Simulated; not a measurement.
# Photoemission of amorphous Ga2O3, part 3 of 7

Aim: make a small model of amorphous Ga2O3 and see how disorder spreads its core levels and valence spectrum.

DFT, LDA, plane-wave PAW, scalar-relativistic; PAW set soft_1.

So far. Step 3 (Dynamics at 3000 K): Beyond half the shortest lattice vector, 3.5 Å, g(r) counts periodic images.

## 4. Dynamics at 1650 K

A short run with the thermostat set to 1650 K, starting from rest and too brief to equilibrate, lets it settle further; the cutoff and mesh are cut down, since only a plausible structure is wanted.

input.yaml reads:

```yaml
crystal:
  lattice:
    - [7.0631964472, 0.0, 0.0]
    - [0.0, 7.0631964472, 0.0]
    - [0.0, 0.0, 7.0631964472]
  atoms:
    - { symbol: Ga, position: [1.0046911233, 0.7693124513, 0.5276822933] }
    - { symbol: Ga, position: [0.5011801251, 0.198067596, 0.163879642] }
    - { symbol: Ga, position: [1.0879756824, 0.5736037487, 0.0750441539] }
    - { symbol: Ga, position: [0.2021650222, 0.9424318589, 0.9036906959] }
    - { symbol: Ga, position: [0.7996756539, 0.5037200554, 0.374596939] }
    - { symbol: Ga, position: [0.2586233918, 0.3323187572, 0.5388002131] }
    - { symbol: Ga, position: [0.5735721933, 0.7206665186, 0.1825295623] }
    - { symbol: Ga, position: [0.7345663902, 0.4807630715, 0.8560221243] }
    - { symbol: Ga, position: [0.4511117099, 0.9845803929, 0.5166864623] }
    - { symbol: Ga, position: [0.8942912213, 0.128865226, 0.1587857102] }
    - { symbol: Ga, position: [0.7535063422, 0.8933097951, 0.7980973006] }
    - { symbol: Ga, position: [0.9813077041, 0.1527757152, 0.6506286518] }
    - { symbol: O, position: [0.764409534, 0.9365635218, 0.5271489458] }
    - { symbol: O, position: [0.4189256034, 0.2248539946, 0.4063229714] }
    - { symbol: O, position: [0.6502603433, 1.0130967506, 0.1605370632] }
    - { symbol: O, position: [-0.0503131802, 0.7054971274, 0.7874438458] }
    - { symbol: O, position: [0.2383133627, 0.1057834933, 0.0902138034] }
    - { symbol: O, position: [0.0960765487, 0.5226594701, 0.4514666604] }
    - { symbol: O, position: [-0.2853080156, 0.4831798231, 0.602272126] }
    - { symbol: O, position: [0.5659748951, 1.0422728909, 0.7729041578] }
    - { symbol: O, position: [0.0969297809, 0.3533240245, -0.2508834799] }
    - { symbol: O, position: [0.8896738939, 0.4173022469, 0.0442156904] }
    - { symbol: O, position: [0.9692150625, 0.7630735031, 0.2413365238] }
    - { symbol: O, position: [0.2342089177, 0.6797402549, -0.0897214274] }
    - { symbol: O, position: [0.4028061274, 0.726306677, 0.415936226] }
    - { symbol: O, position: [0.9179854805, 0.0127643879, 0.9091100698] }
    - { symbol: O, position: [0.8918763799, 0.2489946839, 0.3950080023] }
    - { symbol: O, position: [0.5856958971, 0.7177645552, -0.0646700259] }
    - { symbol: O, position: [1.1752324063, 0.9651753765, 0.6310831272] }
    - { symbol: O, position: [0.5628116941, 0.4580077565, 0.1570211994] }
kpoints:
  mp_grid: { grid: [1, 1, 1] }
scf:
  occupations: { method: fermi_dirac, width: 0.1 }
  n_extra_bands: 21
hamiltonian:
  xc: lda
  pseudopotentials: { kind: paw, paw: { folder: soft_1 }, xc_functional: pbe }
output:
  forces: true
basis:
  ecutwfc: 320
md:
  timestep: 1.5
  n_steps: 396
  ensemble: nvt_langevin
  temperature: 1650
  seed: 0
```

Command:

```sh
$ dft run input.yaml --threads 8 --pin off --max-ram 23552MiB --backend cpu --events-out ev --progress --plain --runs-dir out
```

Numbers of over 12 decimals in the logs are rounded to 6 here.

Output:

```text
[...]
Crystal: 30 atoms, lattice volume = 352.374 Å³
Basis set: ecut = 320 eV, 4625 PW (Γ)
Bands: 153, of which v1, the nominal top of the filled ones, is band 132 counted from 1 (131 counted from 0)
Symmetry: 1 space group operations
k-points: 1
[...]
SCF iter   1: F=—  HF=-54472.675801 eV  |F-HF|=—  |Δ(HF+E_count)|=         —  Δρ=1.08e-1  dr2=2.50e1  ethr=3.10e-3  ⟨swp⟩=5.0  Hψ=501  notcnv=0  defer=9
[...]
SCF iter  20: F=-54464.555458 eV  HF=-54464.555458 eV  |F-HF|=2.60e-8  |Δ(HF+E_count)|=   1.02e-8  Δρ=2.63e-6  dr2=2.76e-8  ethr=1.14e-11  ⟨swp⟩=4.0  Hψ=474  notcnv=0
SCF 1 converged in 20 iterations: F = -54464.555458 eV  dr2 = 2.76e-8
[...]
md step     0: t =     0.00 fs  T =     0.0 K  F+E_penalty+E_count = -54464.55545786 eV  E_kin = 0.000000 eV  (20 SCF iters)
[...]
SCF iter  12: F=-54464.692932 eV  HF=-54464.692932 eV  |F-HF|=6.88e-9  |Δ(HF+E_count)|=   3.77e-9  Δρ=1.45e-6  dr2=7.54e-9  ethr=1.14e-11  ⟨swp⟩=3.0  Hψ=423  notcnv=0
SCF 2 converged in 12 iterations: F = -54464.692932 eV  dr2 = 7.54e-9
md step     1: t =     1.50 fs  T =    82.1 K  F+E_penalty+E_count = -54464.69293153 eV  E_kin = 0.318342 eV  (12 SCF iters)
[...]
SCF iter  13: F=-54465.086441 eV  HF=-54465.086441 eV  |F-HF|=1.06e-8  |Δ(HF+E_count)|=   3.43e-9  Δρ=1.83e-6  dr2=1.17e-8  ethr=1.14e-11  ⟨swp⟩=3.0  Hψ=423  notcnv=0
SCF 3 converged in 13 iterations: F = -54465.086441 eV  dr2 = 1.17e-8
md step     2: t =     3.00 fs  T =   235.3 K  F+E_penalty+E_count = -54465.08644071 eV  E_kin = 0.912539 eV  (13 SCF iters)
[... from here on, the SCF cycles and remarks between the steps are left out ...]
md step     3: t =     4.50 fs  T =   394.4 K  F+E_penalty+E_count = -54465.65164529 eV  E_kin = 1.529517 eV  (13 SCF iters)
md step     4: t =     6.00 fs  T =   557.0 K  F+E_penalty+E_count = -54466.28686514 eV  E_kin = 2.160029 eV  (14 SCF iters)
md step     5: t =     7.50 fs  T =   725.2 K  F+E_penalty+E_count = -54466.92304740 eV  E_kin = 2.811989 eV  (11 SCF iters)
md step     6: t =     9.00 fs  T =   920.4 K  F+E_penalty+E_count = -54467.50654697 eV  E_kin = 3.568970 eV  (10 SCF iters)
md step     7: t =    10.50 fs  T =  1031.8 K  F+E_penalty+E_count = -54467.99500180 eV  E_kin = 4.001044 eV  (10 SCF iters)
md step     8: t =    12.00 fs  T =  1139.7 K  F+E_penalty+E_count = -54468.38282906 eV  E_kin = 4.419485 eV  (11 SCF iters)
md step     9: t =    13.50 fs  T =  1193.2 K  F+E_penalty+E_count = -54468.67554377 eV  E_kin = 4.627161 eV  (11 SCF iters)
md step    10: t =    15.00 fs  T =  1359.3 K  F+E_penalty+E_count = -54468.88357986 eV  E_kin = 5.271185 eV  (14 SCF iters)
md step    11: t =    16.50 fs  T =  1366.9 K  F+E_penalty+E_count = -54469.00962217 eV  E_kin = 5.300411 eV  (11 SCF iters)
md step    12: t =    18.00 fs  T =  1360.3 K  F+E_penalty+E_count = -54469.05381886 eV  E_kin = 5.275110 eV  (9 SCF iters)
md step    13: t =    19.50 fs  T =  1405.1 K  F+E_penalty+E_count = -54469.04602833 eV  E_kin = 5.448512 eV  (10 SCF iters)
md step    14: t =    21.00 fs  T =  1345.6 K  F+E_penalty+E_count = -54469.02253290 eV  E_kin = 5.218103 eV  (9 SCF iters)
md step    15: t =    22.50 fs  T =  1400.4 K  F+E_penalty+E_count = -54468.98858539 eV  E_kin = 5.430330 eV  (7 SCF iters)
md step    16: t =    24.00 fs  T =  1436.0 K  F+E_penalty+E_count = -54468.91690433 eV  E_kin = 5.568474 eV  (9 SCF iters)
md step    17: t =    25.50 fs  T =  1450.3 K  F+E_penalty+E_count = -54468.82340851 eV  E_kin = 5.623811 eV  (8 SCF iters)
md step    18: t =    27.00 fs  T =  1410.0 K  F+E_penalty+E_count = -54468.74242692 eV  E_kin = 5.467816 eV  (7 SCF iters)
md step    19: t =    28.50 fs  T =  1320.5 K  F+E_penalty+E_count = -54468.69103860 eV  E_kin = 5.120692 eV  (7 SCF iters)
md step    20: t =    30.00 fs  T =  1402.2 K  F+E_penalty+E_count = -54468.70620902 eV  E_kin = 5.437415 eV  (9 SCF iters)
md step    21: t =    31.50 fs  T =  1496.7 K  F+E_penalty+E_count = -54468.80947278 eV  E_kin = 5.804097 eV  (7 SCF iters)
md step    22: t =    33.00 fs  T =  1592.6 K  F+E_penalty+E_count = -54468.98985691 eV  E_kin = 6.175685 eV  (6 SCF iters)
md step    23: t =    34.50 fs  T =  1650.3 K  F+E_penalty+E_count = -54469.23282776 eV  E_kin = 6.399405 eV  (7 SCF iters)
md step    24: t =    36.00 fs  T =  1696.9 K  F+E_penalty+E_count = -54469.56784763 eV  E_kin = 6.580075 eV  (6 SCF iters)
md step    25: t =    37.50 fs  T =  1797.4 K  F+E_penalty+E_count = -54469.95812169 eV  E_kin = 6.969986 eV  (7 SCF iters)
md step    26: t =    39.00 fs  T =  1880.2 K  F+E_penalty+E_count = -54470.36206260 eV  E_kin = 7.291056 eV  (7 SCF iters)
md step    27: t =    40.50 fs  T =  1951.1 K  F+E_penalty+E_count = -54470.76580235 eV  E_kin = 7.565830 eV  (7 SCF iters)
md step    28: t =    42.00 fs  T =  2115.9 K  F+E_penalty+E_count = -54471.14755574 eV  E_kin = 8.205008 eV  (8 SCF iters)
md step    29: t =    43.50 fs  T =  2141.8 K  F+E_penalty+E_count = -54471.50905868 eV  E_kin = 8.305566 eV  (8 SCF iters)
md step    30: t =    45.00 fs  T =  2160.9 K  F+E_penalty+E_count = -54471.86255445 eV  E_kin = 8.379569 eV  (10 SCF iters)
md step    31: t =    46.50 fs  T =  2201.4 K  F+E_penalty+E_count = -54472.18845694 eV  E_kin = 8.536434 eV  (7 SCF iters)
md step    32: t =    48.00 fs  T =  2184.8 K  F+E_penalty+E_count = -54472.44318416 eV  E_kin = 8.472094 eV  (7 SCF iters)
md step    33: t =    49.50 fs  T =  2287.1 K  F+E_penalty+E_count = -54472.62670155 eV  E_kin = 8.868952 eV  (8 SCF iters)
md step    34: t =    51.00 fs  T =  2196.8 K  F+E_penalty+E_count = -54472.70188232 eV  E_kin = 8.518727 eV  (8 SCF iters)
md step    35: t =    52.50 fs  T =  2231.6 K  F+E_penalty+E_count = -54472.65795015 eV  E_kin = 8.653539 eV  (8 SCF iters)
md step    36: t =    54.00 fs  T =  2181.4 K  F+E_penalty+E_count = -54472.51557016 eV  E_kin = 8.458918 eV  (8 SCF iters)
md step    37: t =    55.50 fs  T =  2028.5 K  F+E_penalty+E_count = -54472.31244732 eV  E_kin = 7.866091 eV  (7 SCF iters)
md step    38: t =    57.00 fs  T =  1872.7 K  F+E_penalty+E_count = -54472.09557452 eV  E_kin = 7.261840 eV  (8 SCF iters)
md step    39: t =    58.50 fs  T =  1730.0 K  F+E_penalty+E_count = -54471.93935456 eV  E_kin = 6.708481 eV  (8 SCF iters)
[...]
md step    56: t =    84.00 fs  T =  1653.9 K  F+E_penalty+E_count = -54470.46514822 eV  E_kin = 6.413368 eV  (7 SCF iters)
md step    57: t =    85.50 fs  T =  1696.3 K  F+E_penalty+E_count = -54470.49278200 eV  E_kin = 6.577971 eV  (7 SCF iters)
md step    58: t =    87.00 fs  T =  1647.3 K  F+E_penalty+E_count = -54470.59656032 eV  E_kin = 6.387779 eV  (7 SCF iters)
md step    59: t =    88.50 fs  T =  1667.9 K  F+E_penalty+E_count = -54470.79155922 eV  E_kin = 6.467633 eV  (7 SCF iters)
md step    60: t =    90.00 fs  T =  1768.6 K  F+E_penalty+E_count = -54471.03435329 eV  E_kin = 6.858116 eV  (9 SCF iters)
md step    61: t =    91.50 fs  T =  1850.3 K  F+E_penalty+E_count = -54471.25499575 eV  E_kin = 7.175117 eV  (7 SCF iters)
md step    62: t =    93.00 fs  T =  1957.2 K  F+E_penalty+E_count = -54471.41513214 eV  E_kin = 7.589665 eV  (6 SCF iters)
md step    63: t =    94.50 fs  T =  1988.9 K  F+E_penalty+E_count = -54471.50879593 eV  E_kin = 7.712465 eV  (7 SCF iters)
md step    64: t =    96.00 fs  T =  2029.2 K  F+E_penalty+E_count = -54471.53029053 eV  E_kin = 7.868999 eV  (6 SCF iters)
md step    65: t =    97.50 fs  T =  1956.9 K  F+E_penalty+E_count = -54471.44009409 eV  E_kin = 7.588560 eV  (6 SCF iters)
md step    66: t =    99.00 fs  T =  1851.0 K  F+E_penalty+E_count = -54471.26278530 eV  E_kin = 7.177905 eV  (7 SCF iters)
SCF iter   1: F=—  HF=-54471.050671 eV  |F-HF|=—  |Δ(HF+E_count)|=         —  Δρ=7.98e-4  dr2=7.17e-4  ethr=2.75e-6  ⟨swp⟩=3.0  Hψ=386  notcnv=0  defer=13
[...]
SCF iter   8: F=-54471.050458 eV  HF=-54471.050458 eV  |F-HF|=0.00e0  |Δ(HF+E_count)|=   5.92e-9  Δρ=1.07e-6  dr2=5.52e-9  ethr=1.14e-11  ⟨swp⟩=4.0  Hψ=469  notcnv=0
SCF 68 converged in 8 iterations: F = -54471.050458 eV  dr2 = 5.52e-9
md step    67: t =   100.50 fs  T =  1838.0 K  F+E_penalty+E_count = -54471.05045806 eV  E_kin = 7.127250 eV  (8 SCF iters)
SCF iter   1: F=—  HF=-54470.853475 eV  |F-HF|=—  |Δ(HF+E_count)|=         —  Δρ=8.13e-4  dr2=7.58e-4  ethr=2.72e-6  ⟨swp⟩=4.0  Hψ=480  notcnv=0  defer=13
[...]
SCF iter   2: F=—  HF=-54470.
```

Wall time 4.1 min (8 threads of Arm Neoverse V1, shared host); peak memory 0.46 GiB; 27 min of CPU time.

The trajectory, sampled:

```csv
time (fs),T (K),potential (meV/atom)
0.0,0,0.0
39.0,1880,-193.6
79.5,1640,-207.6
118.5,2470,-313.3
159.0,1817,-278.9
198.0,1452,-264.9
237.0,1536,-290.7
277.5,1799,-247.3
316.5,2050,-291.4
357.0,1723,-300.5
396.0,2059,-363.2
435.0,1855,-284.6
475.5,2013,-348.4
514.5,1210,-309.0
555.0,1403,-361.0
594.0,1488,-345.5
```

Mean square displacement at the end: Ga 0.46 Å², O 1.1 Å².

Positions (Å) and forces (eV/Å) at 594.0 fs:

```xyz
30
Lattice="7.063 0.000 0.000 0.000 7.063 0.000 0.000 0.000 7.063" Properties=species:S:1:pos:R:3:forces:R:3 pbc="T T T"
Ga    7.690    5.811    3.349   -1.095    1.572   -5.077
Ga    3.555    2.056    1.278   -0.187   -0.738   -3.561
Ga    8.417    4.302    1.132   -1.708   -0.142    0.645
Ga    1.502    6.926    5.965    5.313   -2.930   -1.964
Ga    5.385    3.931    2.488    0.747   -0.378    2.907
Ga    2.502    3.423    3.713    0.740   -0.845   -0.327
Ga    3.745    5.729    0.740    0.414    0.298    0.913
Ga    6.166    4.642    5.778   -1.904   -1.484   -0.850
Ga    4.040    7.745    3.620   -0.568   -4.285    1.808
Ga    6.861    2.187    0.604    0.047   -5.345    2.034
Ga    5.271    7.512    6.149   -0.991    2.185    0.771
Ga    7.242    1.651    3.985   -0.996   -0.143   -1.566
O     5.687    7.575    4.425    0.878    0.869   -1.879
O     3.718    2.190    2.992   -0.636    4.435    2.557
O     4.859    9.149   -0.013    1.360   -1.055    0.387
O     0.369    5.540    4.959    1.220    0.832    4.368
O     1.813    2.531    1.309   -1.130    0.298   -0.911
O     2.153    4.972    2.947   -0.704   -0.641    0.053
O    -1.714    3.638    4.480   -0.206    1.148   -0.922
O     3.369    7.420    5.505   -1.935   -0.177   -1.419
O     1.411    2.649   -2.235   -0.415   -0.016    0.543
O     6.986    3.691   -0.040    1.270    3.523   -1.547
O     6.567    5.145    1.869    2.197    1.220    1.880
O     2.040    5.653    0.248   -0.457    1.016   -1.818
O     3.797    7.239    1.679    0.724    0.798    1.723
O     7.217    0.548    6.590   -4.528    4.140    2.628
O     6.553    2.499    2.449   -0.466   -0.777   -1.066
O     5.059    5.853   -0.434    0.802   -2.004   -0.158
O     8.289    7.487    3.130   -0.062    0.140    0.951
O     3.792    4.216    1.684    2.278   -1.513   -1.103
```

From the last frames. Table of pair distribution g(r) by r; read off at these points:

```csv
r (Å),O–O,O–Ga,Ga–Ga
0.03,0,0,0
0.15,0,0,0
0.28,0,0,0
0.40,0,0,0
0.59,0,0,0
0.71,0,0,0
0.83,0,0,0
0.96,0,0,0
1.08,0,0,0
1.21,0,0,0
1.33,0,0,0
1.45,0,0,0
1.64,0,0.979,0
1.76,0,7.79,0
1.88,0,3.55,0
2.01,0,2.93,0
2.13,0,0.809,0
2.26,0.482,0,0
2.38,0.185,0.0927,0
2.56,0.851,0.120,0
2.69,2.76,0.0363,0.436
2.81,2.30,0.730,2.19
2.94,3.17,0.366,1.65
3.06,2.96,0.421,1.94
3.18,1.73,0.648,2.10
3.31,0.640,1.42,2.31
3.37,1.08,0.995,2.85
3.49,0.919,0.431,0.388
3.62,0.723,0.904,0
3.74,0.200,1.30,0.507
3.86,0.211,1.46,0.370
3.99,0.573,1.49,0.744
4.11,0.601,1.43,0.653
4.23,0.645,1.25,0.703
4.36,0.516,2.09,1.16
4.54,0.628,1.23,0.267
4.67,0.611,0.856,0.904
4.79,1.57,0.710,0.343
4.85,1.65,0.904,0.870
4.91,1.36,0.392,0.979
```

Beyond half the shortest lattice vector, 3.5 Å, g(r) counts periodic images.

Numbers from this step:

| Quantity | Value |
| --- | --- |
| free energy | -54474.9206 eV |
| energy at zero smearing | -54474.9200 eV |
| smearing term TS | 0.001224 eV |
| Fermi energy | 7.254 eV |
| gap by band count | 1.660 eV |

[end of part 3 of 7]

[Logs are printed without paths, hosts, clocks, repeated set-up lines and the standing remarks that a program may print on its own settings, such as how far it seeks lower states.]

[Hosts, paths, dates, database ids (printed as entryN), source tags and the programs' standing remarks are cut or masked in the printed files.]

[Maps of the electrostatic potential energy from the program leave out the sawtooth potential of an applied field or a dipole correction, so their vacuum need not be flat; work functions include it.]
